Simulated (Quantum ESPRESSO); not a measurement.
**Band extrema and thermoelectric coefficients of AlGa3As4 (ordered alloy, x = 0.75, cubic ordering, run in its primitive cell, cell built by hand)**

Aim: where do the bands of AlGa3As4 (ordered alloy, x = 0.75, cubic ordering, run in its primitive cell, cell built by hand) have their extrema, how heavy are electrons and holes, and what Seebeck coefficient follows?

Main program and level: Quantum ESPRESSO 7.5; DFT PBEsol, scalar-relativistic, plane waves, GBRV ultrasoft pseudopotentials.

The structure was built from a prototype and need not be the compound's stable phase.

## Step 1: The starting structure

The structure is cubic, space group P-43m (No. 215). The conventional cell has a = 5.655 Å, b = 5.655 Å, c = 5.655 Å, α = 90.00°, β = 90.00°, γ = 90.00°. Nearest to Ga lie 4 As at 2.45 Å. Nearest to Al lie 4 As at 2.45 Å. Nearest to As lie 3 Ga at 2.45 Å and 1 Al at 2.45 Å. Farther neighbours are not listed.

## Step 2: A first look on a coarse mesh

A cheap first run: it tells metal from semiconductor and sets the mesh and the occupations of what follows.

Input file probe.in:

```
&CONTROL
  calculation = 'scf'
  prefix      = 'x'
  outdir      = './tmp'
  pseudo_dir  = './pseudo'
  tprnfor     = .true.
  tstress     = .true.
  verbosity   = 'high'
/
&SYSTEM
  ibrav       = 0
  nat         = 8
  ntyp        = 3
  ecutwfc     = 45.0
  ecutrho     = 270.0
  occupations = 'smearing'
  smearing    = 'gaussian'
  degauss     = 0.01
/
&ELECTRONS
  conv_thr         = 1.0d-07
  mixing_beta      = 0.7
  electron_maxstep = 100
/
ATOMIC_SPECIES
 Ga     69.7230  Ga.upf
 Al     26.9815  Al.upf
 As     74.9216  As.upf
CELL_PARAMETERS angstrom
     5.655000000    0.000000000    0.000000000
     0.000000000    5.655000000    0.000000000
     0.000000000    0.000000000    5.655000000
ATOMIC_POSITIONS crystal
 Ga     0.000000000   0.000000000   0.500000000
 Ga     0.000000000   0.500000000   0.000000000
 Ga     0.500000000   0.000000000   0.000000000
 Al     0.500000000   0.500000000   0.500000000
 As     0.250000000   0.250000000   0.750000000
 As     0.250000000   0.750000000   0.250000000
 As     0.750000000   0.250000000   0.250000000
 As     0.750000000   0.750000000   0.750000000
K_POINTS automatic
 4 4 4 0 0 0
```

On the command line:

```bash
$ OMP_NUM_THREADS=1 mpirun -n 4 pw.x -nk 4 -in probe.in > probe.out
```

The program printed:

```text
Program PWSCF v.7.5

     This program is part of the open-source Quantum ESPRESSO suite
     for quantum simulation of materials; please cite
         "P. Giannozzi et al., J. Phys.:Condens. Matter 21 395502 (2009);
         "P. Giannozzi et al., J. Phys.:Condens. Matter 29 465901 (2017);
         "P. Giannozzi et al., J. Chem. Phys. 152 154105 (2020);
     in publications or presentations arising from this work. More details at

     Message from routine setup:
     using ibrav=0 with symmetry is DISCOURAGED, use correct ibrav instead

     G-vector sticks info
     --------------------
     sticks:   dense  smooth     PW     G-vecs:    dense   smooth      PW
     Sum        2449    1633    481                91623    49557    7809

     Using Slab Decomposition

     bravais-lattice index     =            0
     lattice parameter (alat)  =      10.6864  a.u.
     unit-cell volume          =    1220.3782 (a.u.)^3
     number of atoms/cell      =            8
     number of atomic types    =            3
     number of electrons       =        80.00
     number of Kohn-Sham states=           48
     kinetic-energy cutoff     =      45.0000  Ry
     charge density cutoff     =     270.0000  Ry
     scf convergence threshold =      1.0E-07
     mixing beta               =       0.7000
     number of iterations used =            8  plain     mixing
     Exchange-correlation= SLA  PW   PSX  PSC
                           (   1   4  10   8   0   0   0)

     celldm(1)=  10.686401  celldm(2)=   0.000000  celldm(3)=   0.000000
     celldm(4)=   0.000000  celldm(5)=   0.000000  celldm(6)=   0.000000

     crystal axes: (cart. coord. in units of alat)
               a(1) = (   1.000000   0.000000   0.000000 )
               a(2) = (   0.000000   1.000000   0.000000 )
               a(3) = (   0.000000   0.000000   1.000000 )

     reciprocal axes: (cart. coord. in units 2 pi/alat)
               b(1) = (  1.000000  0.000000  0.000000 )
               b(2) = (  0.000000  1.000000  0.000000 )
               b(3) = (  0.000000  0.000000  1.000000 )

     PseudoPot. # 1 for Ga read from file:
     ./pseudo/Ga.upf
     Pseudo is Ultrasoft + core correction, Zval = 19.0
     Using radial grid of  871 points,  6 beta functions with:
                l(1) =   0
                l(2) =   0
                l(3) =   1
                l(4) =   1
                l(5) =   2
                l(6) =   2
     Q(r) pseudized with  8 coefficients,  rinner =    1.250   1.250   1.250
                                                       1.250   1.250

     PseudoPot. # 2 for Al read from file:
     ./pseudo/Al.upf
     Pseudo is Ultrasoft + core correction, Zval =  3.0
     Using radial grid of  893 points,  3 beta functions with:
                l(1) =   0
                l(2) =   1
                l(3) =   2
     Q(r) pseudized with  8 coefficients,  rinner =    0.900   0.900   0.900
                                                       0.900   0.900

     PseudoPot. # 3 for As read from file:
     ./pseudo/As.upf
     Pseudo is Ultrasoft + core correction, Zval =  5.0
     Using radial grid of  875 points,  6 beta functions with:
                l(1) =   0
                l(2) =   0
                l(3) =   1
                l(4) =   1
                l(5) =   2
                l(6) =   2
     Q(r) pseudized with  8 coefficients,  rinner =    1.300   1.300   1.300
                                                       1.300   1.300

     atomic species   valence    mass     pseudopotential
     Ga               19.00    69.72300     Ga( 1.00)
     Al                3.00    26.98150     Al( 1.00)
     As                5.00    74.92160     As( 1.00)

     24 Sym. Ops. (no inversion) found

                                    s                        frac. trans.

      isym =  1     identity

 cryst.   s( 1) = (     1          0          0      )
                  (     0          1          0      )
                  (     0          0          1      )

 cart.    s( 1) = (  1.0000000  0.0000000  0.0000000 )
                  (  0.0000000  1.0000000  0.0000000 )
                  (  0.0000000  0.0000000  1.0000000 )

      isym =  2     180 deg rotation - cart. axis [0,0,1]

 cryst.   s( 2) = (    -1          0          0      )
                  (     0         -1          0      )
                  (     0          0          1      )

 cart.    s( 2) = ( -1.0000000  0.0000000  0.0000000 )
                  (  0.0000000 -1.0000000  0.0000000 )
                  (  0.0000000  0.0000000  1.0000000 )

      isym =  3     180 deg rotation - cart. axis [0,1,0]

 cryst.   s( 3) = (    -1          0          0      )
                  (     0          1          0      )
                  (     0          0         -1      )

 cart.    s( 3) = ( -1.0000000  0.0000000  0.0000000 )
                  (  0.0000000  1.0000000  0.0000000 )
                  (  0.0000000  0.0000000 -1.0000000 )

      isym =  4     180 deg rotation - cart. axis [1,0,0]

 cryst.   s( 4) = (     1          0          0      )
                  (     0         -1          0      )
                  (     0          0         -1      )

 cart.    s( 4) = (  1.0000000  0.0000000  0.0000000 )
                  (  0.0000000 -1.0000000  0.0000000 )
                  (  0.0000000  0.0000000 -1.0000000 )

      isym =  5     120 deg rotation - cart. axis [-1,-1,-1]

 cryst.   s( 5) = (     0          0          1      )
[...]
cart.    s( 5) = (  0.0000000  1.0000000  0.0000000 )
[...]
isym =  6     120 deg rotation - cart. axis [-1,1,1]

 cryst.   s( 6) = (     0          0         -1      )
[...]
cart.    s( 6) = (  0.0000000 -1.0000000  0.0000000 )
[...]
isym =  7     120 deg rotation - cart. axis [1,1,-1]

 cryst.   s( 7) = (     0          0         -1      )
[...]
cart.    s( 7) = (  0.0000000  1.0000000  0.0000000 )
[...]
isym =  8     120 deg rotation - cart. axis [1,-1,1]

 cryst.   s( 8) = (     0          0          1      )
[...]
cart.    s( 8) = (  0.0000000 -1.0000000  0.0000000 )
[...]
isym =  9     120 deg rotation - cart. axis [1,1,1]

 cryst.   s( 9) = (     0          1          0      )
[...]
cart.    s( 9) = (  0.0000000  0.0000000  1.0000000 )
[...]
isym = 10     120 deg rotation - cart. axis [-1,1,-1]

 cryst.   s(10) = (     0         -1          0      )
[...]
1.0000   1.0000   1.0000   1.0000   1.0000   1.0000   1.0000   1.0000
     1.0000   1.0000   1.0000   1.0000   1.0000   1.0000   1.0000   1.0000
     1.0000   1.0000   1.0000   1.0000   1.0000   1.0000   1.0000   1.0000
     0.0000   0.0000   0.0000   0.0000   0.0000   0.0000   0.0000   0.0000

          k = 0.0000 0.0000 0.2500 (  6239 PWs)   bands (ev):

   -87.4725 -87.4725 -87.4723 -87.4723 -87.4723 -87.4723 -87.4711 -87.4711
   -87.4711  -8.1574  -8.1574  -8.1555  -8.0788  -8.0647  -8.0647  -8.0414
    -8.0414  -8.0341  -8.0235  -8.0174  -8.0137  -7.9995  -7.9959  -7.9936
    -5.7547  -4.1647  -3.5673  -3.5673  -0.0967   0.2569   1.0731   3.4670
[...]
occupation numbers
[...]
k = 0.0000 0.0000-0.5000 (  6174 PWs)   bands (ev):

[...]
occupation numbers
[...]
k = 0.0000 0.2500 0.2500 (  6226 PWs)   bands (ev):

[...]
occupation numbers
[...]
k = 0.0000 0.2500-0.5000 (  6212 PWs)   bands (ev):

[...]
occupation numbers
[...]
k = 0.0000-0.5000-0.5000 (  6216 PWs)   bands (ev):

[...]
occupation numbers
[...]
k = 0.2500 0.2500 0.2500 (  6217 PWs)   bands (ev):

[...]
occupation numbers
[...]
k = 0.2500 0.2500-0.5000 (  6238 PWs)   bands (ev):

[...]
occupation numbers
[...]
k = 0.2500-0.5000-0.5000 (  6216 PWs)   bands (ev):

[...]
occupation numbers
[...]
k =-0.5000-0.5000-0.5000 (  6152 PWs)   bands (ev):

[...]
5.4579   5.4579   5.4579   5.4947   5.4947   5.5371   5.5371   5.5371
     7.5436   7.5436   7.5436   8.4957  10.9309  10.9309  11.2013  11.2014

     occupation numbers
     1.0000   1.0000   1.0000   1.0000   1.0000   1.0000   1.0000   1.0000
     1.0000   1.0000   1.0000   1.0000   1.0000   1.0000   1.0000   1.0000
     1.0000   1.0000   1.0000   1.0000   1.0000   1.0000   1.0000   1.0000
     1.0000   1.0000   1.0000   1.0000   1.0000   1.0000   1.0000   1.0000
     1.0000   1.0000   1.0000   1.0000   1.0000   1.0000   1.0000   1.0000
     0.0000   0.0000   0.0000   0.0000   0.0000   0.0000   0.0000   0.0000

     the Fermi energy is     6.9543 ev

!    total energy              =   -1411.77118476 Ry
     estimated scf accuracy    <       0.00000002 Ry
     smearing contrib. (-TS)   =      -0.00000008 Ry
     internal energy E=F+TS    =   -1411.77118468 Ry

     The total energy is F=E-TS. E is the sum of the following terms:
     one-electron contribution =   -1299.44202398 Ry
     hartree contribution      =     675.73122727 Ry
     xc contribution           =    -273.48672398 Ry
     ewald contribution        =    -514.57366399 Ry

     convergence has been achieved in  10 iterations

     Forces acting on atoms (cartesian axes, Ry/au):

     atom    1 type  1   force =     0.00000000    0.00000000    0.00000000
     atom    2 type  1   force =     0.00000000    0.00000000    0.00000000
     atom    3 type  1   force =     0.00000000    0.00000000    0.00000000
     atom    4 type  2   force =     0.00000000    0.00000000    0.00000000
     atom    5 type  3   force =     0.00030774    0.00030774   -0.00030774
     atom    6 type  3   force =     0.00030774   -0.00030774    0.00030774
     atom    7 type  3   force =    -0.00030774    0.00030774    0.00030774
     atom    8 type  3   force =    -0.00030774   -0.00030774   -0.00030774
     The non-local contrib.  to forces
     atom    1 type  1   force =     0.00000000    0.00000000    0.00000000
     atom    2 type  1   force =     0.00000000    0.00000000    0.00000000
     atom    3 type  1   force =     0.00000000    0.00000000    0.00000000
     atom    4 type  2   force =     0.00000000    0.00000000    0.00000000
     atom    5 type  3   force =     0.03452554    0.03452554   -0.03452554
     atom    6 type  3   force =     0.03452554   -0.03452554    0.03452554
     atom    7 type  3   force =    -0.03452554    0.03452554    0.03452554
     atom    8 type  3   force =    -0.03452554   -0.03452554   -0.03452554
     The ionic contribution  to forces
[...]
The local contribution  to forces
[...]
The core correction contribution to forces
[...]
The Hubbard contrib.    to forces
[...]
The SCF correction term to forces
     atom    1 type  1   force =    -0.00000000    0.00000000   -0.00000000
     atom    2 type  1   force =     0.00000000    0.00000000   -0.00000000
     atom    3 type  1   force =    -0.00000000   -0.00000000    0.00000000
     atom    4 type  2   force =    -0.00000000   -0.00000000   -0.00000000
     atom    5 type  3   force =    -0.00002376   -0.00002376    0.00002376
     atom    6 type  3   force =    -0.00002376    0.00002376   -0.00002376
     atom    7 type  3   force =     0.00002376   -0.00002376   -0.00002376
     atom    8 type  3   force =     0.00002376    0.00002376    0.00002376

     Total force =     0.001066     Total SCF correction =     0.000082

     Computing stress (Cartesian axis) and pressure

          total   stress  (Ry/bohr**3)                   (kbar)     P=        3.66
   0.00002491   0.00000000   0.00000000            3.66        0.00        0.00
   0.00000000   0.00002491   0.00000000            0.00        3.66        0.00
   0.00000000   0.00000000   0.00002491            0.00        0.00        3.66

     kinetic stress (kbar)   7053.22      0.00      0.00
                                0.00   7053.22      0.00
                                0.00      0.00   7053.22

     local   stress (kbar)  -8230.84      0.00      0.00
                                0.00  -8230.84     -0.00
                                0.00     -0.00  -8230.84

     nonloc. stress (kbar)    462.83      0.00      0.00
                                0.00    462.83      0.00
                                0.00      0.00    462.83

     hartree stress (kbar)  27151.01      0.00      0.00
                                0.00  27151.01      0.00
                                0.00      0.00  27151.01

     exc-cor stress (kbar)  10807.98      0.00      0.00
                                0.00  10807.98      0.00
                                0.00      0.00  10807.98

     corecor stress (kbar) -16564.88     -0.00      0.00
                               -0.00 -16564.88      0.00
                                0.00      0.00 -16564.88

     ewald   stress (kbar) -20675.67     -0.00     -0.00
                               -0.00 -20675.67     -0.00
                               -0.00     -0.00 -20675.67

     hubbard stress (kbar)      0.00      0.00      0.00
                                0.00      0.00      0.00
                                0.00      0.00      0.00

     DFT-D   stress (kbar)      0.00      0.00      0.00
[...]
XDM     stress (kbar)      0.00      0.00      0.00
[...]
dft-nl  stress (kbar)      0.00      0.00      0.00
                                0.00      0.00      0.00
                                0.00      0.00      0.00

     TS-vdW  stress (kbar)      0.00      0.00      0.00
                                0.00      0.00      0.00
                                0.00      0.00      0.00

     MDB     stress (kbar)      0.00      0.00      0.00
                                0.00      0.00      0.00
                                0.00      0.00      0.00

     3D-RISM stress (kbar)      0.00      0.00      0.00
                                0.00      0.00      0.00
                                0.00      0.00      0.00

     Writing all to output data dir ./tmp/x.save/ :
     XML data file, charge density, pseudopotentials, collected wavefunctions

   JOB DONE.
```

Run time: 21 s. Hardware: 4 MPI ranks of Intel Xeon Platinum 8375C at 2.90GHz (Ice Lake), shared host; peak memory 0.21 GiB.

Numbers from this step:

- free energy: -19208.1255 eV
- energy per atom: -2401.0157 eV
- volume per atom: 22.61 Å³
- pressure: 0.3660 GPa
- gap on the ground-state mesh: 0.7805 eV

The cell starts near rest (0.4 GPa), and the mesh shows a gap of 0.78 eV.

(Continued in part 2 of 7.)

[Launcher and loader lines and one remark on files are left out of these logs.]

[Logs are printed without paths, hosts, clocks, repeated set-up lines and the standing remarks that a program may print on its own settings, such as how far it seeks lower states.]

[Hosts, paths, dates, database ids (printed as entryN), source tags and the programs' standing remarks are cut or masked in the printed files.]
